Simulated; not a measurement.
# Glassy 56P2O5-28Na2O-16Al2O3 (mol %) (139 atoms) in motion, part 3 of 3

Wanted: a short trajectory of glassy 56P2O5-28Na2O-16Al2O3 (mol %) (139 atoms) with its pair distributions.

Kohn-Sham DFT, r2SCAN, PAW (set soft_2), plane waves.

The cell: 28 P, 14 Na, 8 Al and 89 O. The quench rate of 200 K/ps is many orders above laboratory rates. The network of bonds at the start is that of the classical potential that made the cell. Only the Γ point is sampled, in a cell whose shortest periodic width is 12 Å.

So far, density (g/cm³): step 4 (structure statistics late in the run) 2.50.

## Step 5: Single point at the last frame (continued)

Valence density in the bc plane at fractional x = 0.381, with atoms of P and Na and Al and O within 0.2 Å of it. It is the smooth field of the valence electrons, not physical close to the nuclei.

Ten steps, logarithmic in the rise over the least value, from '0' (0 e/Å³) to '9' (14 e/Å³), each cell a mean:
```
00000245531000012211124665434577521
00011233321100122221112233312443210
01233333333332112210000012333221000
01355432346764221100000001222210000
11344321246774322110000000111100133
31111100123442233331000000000000255
10000000000111134542000000000001133
00000000000000123321001111000001110
00000000000000001110113332000000000
00112100000000001111234432100011000
01478620012222124554322332001333210
01589730123443346776422332112454310
00145310023442245665334665312343210
00122210012333333322124787421222100
01356531001245542100013565321011110
23578641000257864100232222110124432
33566521000247763103797300001135654
31333210001234431114898400000124544
33321000012322333212454100000011223
33211000013322456642000000000000011
11110000012223467752100000000000001
00000000000111245542101121000111100
00000122210000012211124564212355310
00000245531000001100136786433578631
```
Columns run along b (12.3 Å), rows up along c (12.3 Å). Atoms in or near the plane, at fractional coordinates: P at (0.63, 0.53), P at (0.36, 0.20), P at (0.38, 0.46), P at (0.78, 0.93), Na at (0.60, 0.28), Na at (0.12, 0.53), Al at (0.54, 0.01), O at (0.88, 0.00), O at (0.40, 0.33), O at (0.51, 0.51), O at (0.12, 0.35), O at (0.47, 0.14), O at (0.68, 0.01).

Electrostatic potential energy in the bc plane at fractional x = 0.381, with atoms of P and Na and Al and O within 0.2 Å of it. With pseudopotentials it is smooth inside the atoms' cores, unlike the true potential.

Ten even steps from '0' (-53 eV) to '9' (10 eV), each cell a mean:
```
99999986799999998666677444312433699
99999987789999999888899985000278999
99998875578889999999999987312589999
99865776675347888999999999878899999
89977888884236778999999999999999877
89999999998788888899999999999999865
89999999999999997789999999999999888
99999999999999999999999999999999999
99999999999999999999998899999999999
99988889999999999998765689999999999
98731489999988898667400158999999999
98610278998764464114300058999867999
99876789998510035346754346898878999
99999999998620047899987213776678999
99864799999864468999998646866667899
88621489999961138999888899876677788
32344799999873258997314789988886457
00048999998754689987102789999998675
21258999987200268998767899999999986
77789999987200143479999999999999998
99999999998644641269999999999999999
99999999999988886577889999999999999
99999999999999998666677657999977999
99999986799999997678665113778522599
```
Columns run along b (12.3 Å; values clipped at the 3rd and 97th percentile), rows up along c (12.3 Å). Atoms in or near the plane, at fractional coordinates: P at (0.63, 0.53), P at (0.36, 0.20), P at (0.38, 0.46), P at (0.78, 0.93), Na at (0.60, 0.28), Na at (0.12, 0.53), Al at (0.54, 0.01), O at (0.88, 0.00), O at (0.40, 0.33), O at (0.51, 0.51), O at (0.12, 0.35), O at (0.47, 0.14), O at (0.68, 0.01).

Mean Löwdin charges: Al +1.42, Na +0.81, O -0.83, P +2.25 e (they miss 1.4 % of the electrons, so they add up to more than the cell's charge).

The surroundings of O102, which has 3 bonded neighbours where the commonest count for O is 2, nearest first, numbered as they follow in the input and with coordinates relative to it.

```
atom      x      y      z  distance (Å)  bonds  Löwdin charge (e)     Fx     Fy  Fz (eV/Å)
O102   0.00   0.00   0.00          0.00      3              -0.88  -1.06  -0.14       0.14
 P22   1.25   0.81   0.68          1.64      4               2.15   1.72   1.15      -0.30
Al44  -1.64  -0.50  -0.20          1.73      4               1.45  -0.07  -0.26      -0.95
Na37   1.35  -0.78  -1.92          2.48      5               0.83   0.24   0.19       0.20
 O59   2.20   1.09  -0.54          2.51      4              -1.00  -0.43  -0.01      -0.36
O115   2.00  -0.13   1.59          2.56      2              -0.96  -0.52  -0.19       0.44
O107   0.87   2.16   1.28          2.66      2              -0.95  -0.25  -0.90      -0.28
O123  -1.71  -2.16  -1.07          2.96      2              -0.77  -0.51   1.92       1.46
 O83  -2.61   0.34  -1.45          3.00      2              -0.80   0.71   0.16      -0.33
 O99  -2.67  -0.76   1.25          3.05      2              -0.78   0.06   0.34      -0.65
O122  -0.36  -1.59  -3.17          3.57      2              -0.89  -0.13   0.45       0.11
 O74   0.38  -3.62  -1.11          3.81      2              -0.79  -1.07  -0.50      -0.14
 O92  -1.68   3.41   0.35          3.82      2              -0.86  -1.19  -1.25      -1.11
O128   0.56   0.73  -3.71          3.83      3              -0.88  -0.97  -1.26       0.53
 P13  -2.53  -1.66   2.43          3.88      4               2.29   0.24  -1.49       0.34
  P5  -1.14  -3.47  -1.35          3.90      4               2.28   1.78  -2.94      -0.74
O114  -1.87   2.22   2.62          3.91      2              -0.78  -1.44  -0.16      -3.31
 O52  -1.73  -2.98   1.86          3.91      2              -0.78  -1.04   0.51      -0.24
```

The column of bonds counts only the pairs O-P within 2.11 Å, O-Na within 2.77 Å, O-Al within 2.19 Å; other neighbours, such as metal atoms beside each other in a compound, aren't counted, and periodic images can show an atom twice.

## Step 6: Outcome

```json
{
 "mean temperature, second half": "448.3 K",
 "temperature swing, second half": "29.48 K",
 "free energy per atom": "-698.6840 eV/atom",
 "pressure": "-2.154 GPa",
 "r.m.s. force component": "1.098 eV/Å",
 "gap (highest filled to lowest empty level)": "2.51 eV",
 "wall time of the 3 DFT runs": "35 min"
}
```

In words: Over the second half of 44 fs the temperature averages 448 K, rising from about 421 to 484 K (means over the first and last quarter of that half). The count of bonds goes from 203 in the first frame to 203 in the last, by one set of cutoffs: 4 pairs passed out of them and 4 came within. The run spans 0.04 ps, too short for its means to be equilibrium values. By these cutoffs 75 % of Al atoms have 4, 36 % of Na atoms have 5, 65 % of O atoms have 2 and all P atoms have 4 bonded neighbours. 64 % of the oxygens bridge two formers (P and Al) and 36 % are non-bridging. Filled and empty levels are parted by 2.51 eV (at Γ alone); a semilocal functional tends to put such gaps too low. In a disordered cell it changes from sample to sample, and tail or defect levels can set it.

Caveats: The starting topology of bonds comes from the classical model; in DFT 4 of its 203 bonded pairs passed out of the cutoffs and 4 came within them. The pressure of -2.2 GPa is that of one thermal frame at a volume set beforehand, without the kinetic term.

Measured cost of this study's runs, whether or not they are used above (r2SCAN, Na14Al8P28O89, 139 atoms, k-mesh 1×1×1, cutoff 500 eV), all on 4 threads of Arm Neoverse V2, shared host:

| run | wall time |
| --- | --- |
| SCF | 65 s |
| dynamics of 44 steps | 32 min |
| SCF and DOS | 1.7 min |

[Logs are printed without paths, hosts, clocks, repeated set-up lines and the standing remarks that a program may print on its own settings, such as how far it seeks lower states.]

[Hosts, paths, dates, database ids (printed as entryN), source tags and the programs' standing remarks are cut or masked in the printed files.]
